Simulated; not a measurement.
# Lattice dynamics of CrTe2 monolayer (2H)

Wanted: phonon frequencies of CrTe2 monolayer (2H) and what follows from them.

Program: an electronic-structure code. Level of theory: DFT PBE, scalar-relativistic, plane waves, PAW. Results are calculated unless marked as measured.

### 1. Starting point

The cell holds 3 atoms: 1 Cr and 2 Te. Cell: a = 3.430 Å, b = 3.430 Å, c = 20.000 Å, α = 90.0°, β = 90.0°, γ = 120.0°. Vacuum lies along c.

### 2. Coarse relaxation

A rough relaxation comes first, because large forces or stress need no tight tolerances yet.

The program solves this slab on a cell height of its own, 31.0 Å, in place of the one typed.

input.yaml reads:

```yaml
crystal:
  lattice:
    - [3.43, 0.0, 0.0]
    - [-1.715, 2.97047, 0.0]
    - [0.0, 0.0, 20.0]
  atoms:
    - { symbol: Cr, position: [0.333333, 0.666667, 0.5] }
    - { symbol: Te, position: [0.666667, 0.333333, 0.59] }
    - { symbol: Te, position: [0.666667, 0.333333, 0.41] }
  periodic: [true, true, false]
kpoints:
  mp_grid: { grid: [6, 6, 1] }
hamiltonian:
  xc: pbe
scf:
  occupations: { method: gaussian, width: 0.1 }
output:
  forces: true
  stress: true
  eigenvalues: true
relax:
  adjacent_minimum: "off"
  f_tol: 0.05
  max_steps: 80
  cell: { stress_2d_tol: 0.02 }
```

On the command line:

```sh
> dft run input.yaml --threads 8 --pin off --max-ram 14336MiB --backend cpu --events-out ev --progress --plain --runs-dir out
```

Numbers of over 12 decimals in the logs are rounded to 6 here.

The log of the run:

```text
[...]
F+E_penalty+E_count = -17337.89065106 eV   max|allowed force component| = 3.621e-5 eV/Å   (the final SCF, on the basis selected at the relaxed cell)
  cell:  # Å, volume = 325.3341 Å³
    - [3.481117, 0, 0.0]
    - [-1.740558, 3.014736, 0.0]
    - [0.0, 0.0, 31.0]
  atoms:
    - { symbol: Cr, position: [0.333333, 0.666667, 0.322581] }
    - { symbol: Te, position: [0.666667, 0.333333, 0.377670] }
    - { symbol: Te, position: [0.666667, 0.333333, 0.267492] }
[key lines of the parts left out:]
SCF converged after 9 iterations
Free energy (F): -17337.890651 eV
Fermi energy:    -4.554898 eV
P = ½ c Tr σ = 0.0015 N/m
```

It took 4.5 s on 8 threads of Intel Xeon 6975P-C (Granite Rapids), shared host; peak memory 0.78 GiB.

Relaxation path:

| step | energy less that of the first step (eV) | largest force component (eV/Å) | volume (Å³) |
| --- | --- | --- | --- |
| 1 | 0.0000 | 0.8263 | 315.85 |
| 2 | 0.0732 | 1.5302 | 324.65 |
| 3 | -0.0778 | 0.1401 | 323.63 |
| 4 | -0.0798 | 0.0200 | 325.31 |
| 5 | -0.0798 | 0.0034 | 325.49 |
| 6 | -0.0798 | 0.0000 | 325.33 |
| 7* | -0.0803 | 0.0000 | 325.33 |

Relaxation steps marked * repeat the geometry before them on a plane-wave basis chosen anew for their cell, so energy and pressure can jump there. Relaxation step 2 was tried and not accepted.

The run keeps the 12 symmetry operations that it works with, so distortions that break them were not tested.

| cell as run | before | after | change |
| --- | --- | --- | --- |
| a (Å) | 3.430 | 3.481 | +1.5 % |
| b (Å) | 3.430 | 3.481 | +1.5 % |

The atoms that moved most (Å, along periodic axes as changes of fractional coordinates times the final cell, across vacuum about the mean position):

| atom | dx | dy | dz | length |
| --- | --- | --- | --- | --- |
| Te2 | 0.000 | 0.000 | -0.092 | 0.092 |
| Te3 | 0.000 | 0.000 | 0.092 | 0.092 |

Final coordinates:

```cif
data_structure
_symmetry_space_group_name_H-M 'P 1'
_symmetry_Int_Tables_number 1
_cell_length_a 3.4811
_cell_length_b 3.4811
_cell_length_c 31.0000
_cell_angle_alpha 90.000
_cell_angle_beta 90.000
_cell_angle_gamma 120.000
_cell_volume 325.33
loop_
_atom_site_label
_atom_site_type_symbol
_atom_site_fract_x
_atom_site_fract_y
_atom_site_fract_z
_atom_site_occupancy
Cr1 Cr 0.33333 0.66667 0.32258 1
Te2 Te 0.66667 0.33333 0.37767 1
Te3 Te 0.66667 0.33333 0.26749 1
```

A gap read on the k-mesh alone can miss the band edges.

This step gave:

```
gap on the k-mesh  : 0.5261 eV
direct gap on mesh : 0.5261 eV
area per atom      : 3.498 Å²
```

The relaxation ends with a largest force component of 3.6e-5 eV/Å.

### 3. Relaxation

The cell and atoms are relaxed, since residual forces and stress would shift the frequencies.

input.yaml reads:

```yaml
crystal:
  lattice:
    - [3.4811168581, 0.0, 0.0]
    - [-1.7405584291, 3.0147356327, 0.0]
    - [0.0, 0.0, 31.0]
  atoms:
    - { symbol: Cr, position: [0.3333333333, 0.6666666667, 0.3225806452] }
    - { symbol: Te, position: [0.6666666667, 0.3333333333, 0.3776695732] }
    - { symbol: Te, position: [0.6666666667, 0.3333333333, 0.2674917171] }
  periodic: [true, true, false]
kpoints:
  mp_grid: { grid: [12, 12, 1] }
hamiltonian:
  xc: pbe
scf:
  occupations: { method: gaussian, width: 0.02 }
output:
  forces: true
  stress: true
  eigenvalues: true
  write_density: true
  write_potential: true
  elf: true
  volumetric_format: npy
relax:
  adjacent_minimum: "off"
  f_tol: 0.005
  max_steps: 80
  cell: { stress_2d_tol: 0.02 }
```

The log of the run:

```text
[...]
Crystal: 3 atoms, lattice volume = 325.334 Å³
Basis set: ecut = 420 eV, 6337 PW (Γ), exchange–correlation on 48×48×432 points (8 copies of the dense FFT grid, shifted against one another)
Bands: 28, of which v1, the nominal top of the filled ones, is band 23 counted from 1 (22 counted from 0)
Symmetry: 12 space group operations
[...]
k-points: 19 of 144 (time reversal used)
[...]
SCF iter   1: F=—  HF=-17337.892462 eV  |F-HF|=—  |Δ(HF+E_count)|=         —  Δρ=1.67e-3  dr2=5.77e-3  ethr=1.77e-3  ⟨swp⟩=18.1  Hψ=3910  notcnv=0
[...]
SCF iter   9: F=-17337.893545 eV  HF=-17337.893545 eV  |F-HF|=9.43e-9  |Δ(HF+E_count)|=   7.96e-8  Δρ=1.50e-6  dr2=8.34e-9  ethr=3.53e-11  ⟨swp⟩=9.9  Hψ=3674  notcnv=0
SCF 1 converged in 9 iterations: F = -17337.893545 eV  dr2 = 8.34e-9
[...]
relax step   1: F+E_penalty+E_count = -17337.89354536 eV  Δ(F+E_penalty+E_count) = +0.000e0 eV  max|allowed force component| = 5.025e-3 eV/Å  Δτ_max = 0.0000 Å  P = +0.006 N/m  Ω = 325.334 Å³  fix = [c, alpha, beta]  reactions: c +0.000 N/m  (9 SCF iters, dr2 threshold 1.00e-7 eV, accepted)
Crystal: 3 atoms, lattice volume = 325.491 Å³
[...]
SCF iter   7: F=-17337.893531 eV  HF=-17337.893531 eV  |F-HF|=6.84e-10  |Δ(HF+E_count)|=  2.47e-10  Δρ=1.30e-7  dr2=4.46e-11  ethr=3.43e-12  ⟨swp⟩=8.3  Hψ=3278  notcnv=0
SCF 2 converged in 7 iterations: F = -17337.893531 eV  dr2 = 4.46e-11
relax step   2: F+E_penalty+E_count = -17337.89353078 eV  Δ(F+E_penalty+E_count) = +1.457e-5 eV  max|allowed force component| = 1.108e-2 eV/Å  Δτ_max = 0.0016 Å  P = +0.008 N/m  Ω = 325.491 Å³  energy of the carried Pulay correction = -7.306e-6 eV  fix = [c, alpha, beta]  (7 SCF iters, dr2 threshold 1.58e-9 eV, rejected (line search))
Crystal: 3 atoms, lattice volume = 325.411 Å³
[...]
SCF iter   9: F=-17337.893545 eV  HF=-17337.893545 eV  |F-HF|=4.73e-11  |Δ(HF+E_count)|=  2.91e-11  Δρ=7.82e-9  dr2=2.28e-13  ethr=1.00e-12  ⟨swp⟩=6.7  Hψ=2572  notcnv=0
SCF 3 converged in 9 iterations: F = -17337.893545 eV  dr2 = 2.28e-13
relax step   3: F+E_penalty+E_count = -17337.89354513 eV  Δ(F+E_penalty+E_count) = +2.255e-7 eV  max|allowed force component| = 2.607e-4 eV/Å  Δτ_max = 0.0006 Å  P = +0.003 N/m  Ω = 325.411 Å³  energy of the carried Pulay correction = -3.600e-6 eV  fix = [c, alpha, beta]  reactions: c +0.000 N/m  (9 SCF iters, accepted)
[...]
SCF iter  10: F=-17337.893548 eV  HF=-17337.893548 eV  |F-HF|=1.02e-10  |Δ(HF+E_count)|=  5.82e-11  Δρ=4.81e-9  dr2=6.39e-14  ethr=1.00e-12  ⟨swp⟩=10.8  Hψ=3865  notcnv=0
SCF 4 converged in 10 iterations: F = -17337.893548 eV  dr2 = 6.39e-14
relax step   4: F+E_penalty+E_count = -17337.89354835 eV  Δ(F+E_penalty+E_count) = -3.216e-6 eV  max|allowed force component| = 2.600e-4 eV/Å  Δτ_max = 0.0000 Å  P = +0.003 N/m  Ω = 325.411 Å³  fix = [c, alpha, beta]  reactions: c +0.000 N/m  stress off target by 2.76e-3 N/m on what of the cell is left free  SCF on the basis re-selected at this cell (its energy is not comparable with the rows above)  (10 SCF iters)
[...]
SCF converged after 10 iterations
Free energy (F): -17337.893548 eV
[...]
Internal energy: -17337.893548 eV  (E = F + TS)
E sigma→0 (E₀):  -17337.893548 eV
Fermi energy:    -4.554127 eV
[...]
--- Forces (eV/Å), atoms counted from 1 ---
  atom   1  Cr     0.00000000     0.00000000     0.00000000
  atom   2  Te    -0.00000000     0.00000000     0.00026000
  atom   3  Te    -0.00000000     0.00000000    -0.00026000
  max |Σ_I F_I| component: 4.16e-17 eV/Å
--- 2D stress c σ (N/m, compression-positive) ---
        0.002763       0.000000       0.000000
        0.000000       0.002763      -0.000000
        0.000000      -0.000000       0.000000
  P = ½ c Tr σ = 0.0028 N/m
--- Band table (eV; the first three rows and the last of 19) ---
  k-point 0: bands = [... 19 lower, -6.0494, -5.4589, -5.4589, -5.0758, -1.7220 (-1.7220°), -1.7220 (-1.7220°), -1.7171, -1.7171, ... 1 higher]
  k-point 1: bands = [... 19 lower, -6.0071, -5.5493, -5.4779, -5.0847, -2.3064, -2.2445, -1.9531, -1.7390, ... 1 higher]
  k-point 2: bands = [... 19 lower, -5.8874, -5.7846, -5.6639, -5.1471, -3.2210, -3.0293, -2.4945, -1.7829, ... 1 higher]
  k-point 18: bands = [... 19 lower, -8.1117, -7.6829, -6.0844, -4.8186, -4.2896, -3.5472, -3.3718, -1.8166, ... 1 higher]
  ° read free of the cell's end (the report's vacuum.weakly_bound_levels)
--- Relaxed structure (3 steps of the walk, 2 accepted, 1 SCFs on fresh bases) ---
[...]
cell:  # Å, volume = 325.4112 Å³
    - [3.481529, 2.887086670110461e-11, 0]
    - [-1.740765, 3.015093, 0]
    - [0, 0, 31.0]
  atoms:
    - { symbol: Cr, position: [0.333333, 0.666667, 0.322581] }
    - { symbol: Te, position: [0.666667, 0.333333, 0.377651] }
    - { symbol: Te, position: [0.666667, 0.333333, 0.267510] }
```

The job ended after 7.3 s (8 threads; peak memory 0.98 GiB; 46 s of CPU time).

Little changed from the start: no atom moved by 0.005 Å and no cell edge by 0.1 %.

This step gave:

```yaml
gap_on_the_k_mesh: 0.5290 eV
direct_gap_on_mesh: 0.5290 eV
area_per_atom: 3.499 Å²
```

Valence density in the ac plane at fractional y = 0.333, with atoms of Te within 0.2 Å of it. It is the smooth field of the valence electrons, not physical close to the nuclei.

Values in e/Å³, 24 rows by 14 columns, each cell a mean:
```
 0  0  0  0  0  0  0  0  0  0  0  0  0  0
 0  0  0  0  0  0  0  0  0  0  0  0  0  0
 0  0  0  0  0  0  0  0  0  0  0  0  0  0
 0  0  0  0  0  0  0  0  0  0  0  0  0  0
 0  0  0  0  0  0  0  0  0  0  0  0  0  0
 0  0  0  0  0  0  0  0  0  0  0  0  0  0
 0  0  0  0  0  0  0  0  0  0  0  0  0  0
 0  0  0  0  0  0  0  0  0  0  0  0  0  0
 0  0  0  0  0  0  0  0  0  0  0  0  0  0
 0  0  0  0  0  0  0  0  0  0  0  0  0  0
 0  0  0  0  0  0  0  0  0  0  0  0  0  0
 0  0  0  0  0  0  0  0  0  0  0  0  0  0
 0  0  0  0  0  0  0  0  0  0  0  0  0  0
 0  0  0  0  0  0  0  0  0  0  0  0  0  0
 0  0  0  0  0  0  1  3  6  8  7  4  1  1
 0  0  0  0  0  0  1  1  3  4  3  2  1  0
 0  0  0  0  0  0  0  0  0  1  1  0  0  0
 0  0  0  0  0  0  1  3  8 11  9  5  2  1
 0  0  0  0  0  0  0  0  0  1  0  0  0  0
 0  0  0  0  0  0  0  0  0  0  0  0  0  0
 0  0  0  0  0  0  0  0  0  0  0  0  0  0
 0  0  0  0  0  0  0  0  0  0  0  0  0  0
 0  0  0  0  0  0  0  0  0  0  0  0  0  0
 0  0  0  0  0  0  0  0  0  0  0  0  0  0
```
Columns run along a (3.5 Å), rows up along c (31.0 Å). Atoms in or near the plane, at fractional coordinates: Te at (0.67, 0.38), Te at (0.67, 0.27).

ELF in the ac plane at fractional y = 0.333, with atoms of Te within 0.2 Å of it. It is the smooth field of the valence electrons, not physical close to the nuclei.

Values, 24 rows by 14 columns, each cell a mean:
```
0.00 0.00 0.00 0.00 0.00 0.00 0.00 0.00 0.00 0.00 0.00 0.00 0.00 0.00
0.00 0.00 0.00 0.00 0.00 0.00 0.00 0.00 0.00 0.00 0.00 0.00 0.00 0.00
0.00 0.00 0.00 0.00 0.00 0.00 0.00 0.00 0.00 0.00 0.00 0.00 0.00 0.00
0.00 0.00 0.00 0.00 0.00 0.00 0.00 0.00 0.00 0.00 0.00 0.00 0.00 0.00
0.00 0.00 0.00 0.00 0.00 0.00 0.00 0.00 0.00 0.00 0.00 0.00 0.00 0.00
0.00 0.00 0.00 0.00 0.00 0.00 0.00 0.00 0.00 0.00 0.00 0.00 0.00 0.00
0.00 0.00 0.00 0.00 0.00 0.00 0.00 0.00 0.00 0.00 0.00 0.00 0.00 0.00
0.00 0.00 0.00 0.00 0.00 0.00 0.00 0.00 0.00 0.00 0.00 0.00 0.00 0.00
0.00 0.00 0.00 0.00 0.00 0.00 0.00 0.00 0.00 0.00 0.00 0.00 0.00 0.00
0.00 0.00 0.00 0.00 0.00 0.00 0.00 0.00 0.00 0.00 0.00 0.00 0.00 0.00
0.00 0.00 0.00 0.00 0.00 0.00 0.00 0.00 0.00 0.00 0.00 0.00 0.00 0.00
0.00 0.00 0.00 0.00 0.00 0.00 0.00 0.00 0.00 0.00 0.00 0.00 0.00 0.00
0.01 0.00 0.00 0.00 0.01 0.02 0.05 0.11 0.14 0.16 0.16 0.12 0.08 0.04
0.24 0.08 0.03 0.05 0.17 0.38 0.58 0.70 0.75 0.77 0.76 0.73 0.65 0.50
0.54 0.34 0.18 0.24 0.48 0.58 0.56 0.41 0.29 0.25 0.26 0.36 0.51 0.58
0.43 0.29 0.19 0.23 0.38 0.48 0.49 0.41 0.32 0.28 0.29 0.37 0.46 0.50
0.27 0.17 0.12 0.14 0.23 0.34 0.40 0.39 0.36 0.34 0.35 0.38 0.40 0.38
0.55 0.40 0.25 0.31 0.51 0.55 0.48 0.29 0.13 0.10 0.09 0.22 0.41 0.52
0.41 0.17 0.07 0.10 0.31 0.56 0.70 0.75 0.74 0.73 0.74 0.75 0.73 0.65
0.04 0.01 0.01 0.01 0.03 0.08 0.18 0.29 0.36 0.39 0.38 0.32 0.23 0.13
0.00 0.00 0.00 0.00 0.00 0.00 0.00 0.01 0.01 0.01 0.01 0.01 0.00 0.00
0.00 0.00 0.00 0.00 0.00 0.00 0.00 0.00 0.00 0.00 0.00 0.00 0.00 0.00
0.00 0.00 0.00 0.00 0.00 0.00 0.00 0.00 0.00 0.00 0.00 0.00 0.00 0.00
0.00 0.00 0.00 0.00 0.00 0.00 0.00 0.00 0.00 0.00 0.00 0.00 0.00 0.00
```
Columns run along a (3.5 Å), rows up along c (31.0 Å). Atoms in or near the plane, at fractional coordinates: Te at (0.67, 0.38), Te at (0.67, 0.27).

Electrostatic potential energy in the ac plane at fractional y = 0.333, with atoms of Te within 0.2 Å of it. With pseudopotentials it is smooth inside the atoms' cores, unlike the true potential.

Ten even steps from '_' (-20 eV) to '@' (0 eV), each cell a mean:
```
@@@@@@@@@@@@@@@@@@@@@@@@@@@@
@@@@@@@@@@@@@@@@@@@@@@@@@@@@
@@@@@@@@@@@@@@@@@@@@@@@@@@@@
@@@@@@@@@@@@@@@@@@@@@@@@@@@@
@@@@@@@@@@@@@@@@@@@@@@@@@@@@
@@@@@@@@@@@@@@@@@@@@@@@@@@@@
@@@@@@@@@@@@@@@@@@@@@@@@@@@@
@@@@@@@@@@@@@@@@@@@@@@@@@@@@
@@@@@@@@@@@@@@@@@@@@@@@@@@@@
@@@@@@@@@@@@@@@@@@@@@@@@@@@@
@@@@@@@@@@@@@@@@@@@@@@@@@@@@
@@@@@@@@@@@@@@@@@@@@@@@@@@@@
@@@@@@@@@@@@@@@@@@@@@@@@@@@@
@@@@@@@@@@@@@@@@%%%%%%%%@@@@
**%%%%%%##==..==******++::::
**######**++----==++++==--==
****++++******++======++++**
++##%%%%**::__++%%@@@@**..__
%%@@@@@@@@%%##**++++++++**%%
@@@@@@@@@@@@@@@@@@@@@@@@@@@@
@@@@@@@@@@@@@@@@@@@@@@@@@@@@
@@@@@@@@@@@@@@@@@@@@@@@@@@@@
@@@@@@@@@@@@@@@@@@@@@@@@@@@@
@@@@@@@@@@@@@@@@@@@@@@@@@@@@
```
Columns run along a (3.5 Å; values clipped at the 3rd and 97th percentile), rows up along c (31.0 Å). Atoms in or near the plane, at fractional coordinates: Te at (0.67, 0.38), Te at (0.67, 0.27).

### 4. Tight relaxation

Phonons need a cell at rest on their own settings, so the relaxation is repeated with tight tolerances on forces and stress, using the mesh and the filling of the phonon run that follows.

input.yaml reads:

```yaml
crystal:
  lattice:
    - [3.4815293492, 0.0, 0.0]
    - [-1.7407646746, 3.0150928604, 0.0]
    - [0.0, 0.0, 31.0]
  atoms:
    - { symbol: Cr, position: [0.3333333333, 0.6666666667, 0.3225806452] }
    - { symbol: Te, position: [0.6666666667, 0.3333333333, 0.3776514955] }
    - { symbol: Te, position: [0.6666666667, 0.3333333333, 0.2675097949] }
  periodic: [true, true, false]
kpoints:
  mp_grid: { grid: [12, 12, 1] }
hamiltonian:
  xc: pbe
scf:
  occupations: { method: fixed }
output:
  forces: true
  stress: true
  eigenvalues: true
relax:
  adjacent_minimum: "off"
  f_tol: 0.001
  max_steps: 60
  cell: { stress_2d_tol: 0.002 }
```

The log of the run:

```text
[...]
Crystal: 3 atoms, lattice volume = 325.411 Å³
Basis set: ecut = 420 eV, 6337 PW (Γ), exchange–correlation on 48×48×432 points (8 copies of the dense FFT grid, shifted against one another)
Bands: 28, of which v1, the nominal top of the filled ones, is band 23 counted from 1 (22 counted from 0)
Symmetry: 12 space group operations
[...]
° read free of the cell's end (the report's vacuum.weakly_bound_levels)
--- Relaxed structure (2 steps of the walk, 2 accepted, 1 SCFs on fresh bases) ---
[...]
cell:  # Å, volume = 325.4269 Å³
    - [3.481613, 0.0, 0]
    - [-1.740807, 3.015166, 0]
    - [0, 0, 31.0]
  atoms:
    - { symbol: Cr, position: [0.333333, 0.666667, 0.3225806452] }
    - { symbol: Te, position: [0.666667, 0.333333, 0.377652] }
    - { symbol: Te, position: [0.666667, 0.333333, 0.267509] }
[key lines of the parts left out:]
SCF converged after 10 iterations
Free energy (F): -17337.893548 eV
Fermi energy:    -4.818684 eV
P = ½ c Tr σ = -0.0004 N/m
```

Run time: 4.6 s. Hardware: 8 threads; peak memory 0.97 GiB.

Little changed from the start: no atom moved by 0.005 Å and no cell edge by 0.1 %.

This step gave:

```
gap on the k-mesh  : 0.5289 eV
direct gap on mesh : 0.5289 eV
```

The largest force component left is 0.23 meV/Å, within the tolerances set.

(Continued in part 2 of 3.)

[Logs are printed without paths, hosts, clocks, repeated set-up lines and the standing remarks that a program may print on its own settings, such as how far it seeks lower states.]

[Hosts, paths, dates, database ids (printed as entryN), source tags and the programs' standing remarks are cut or masked in the printed files.]
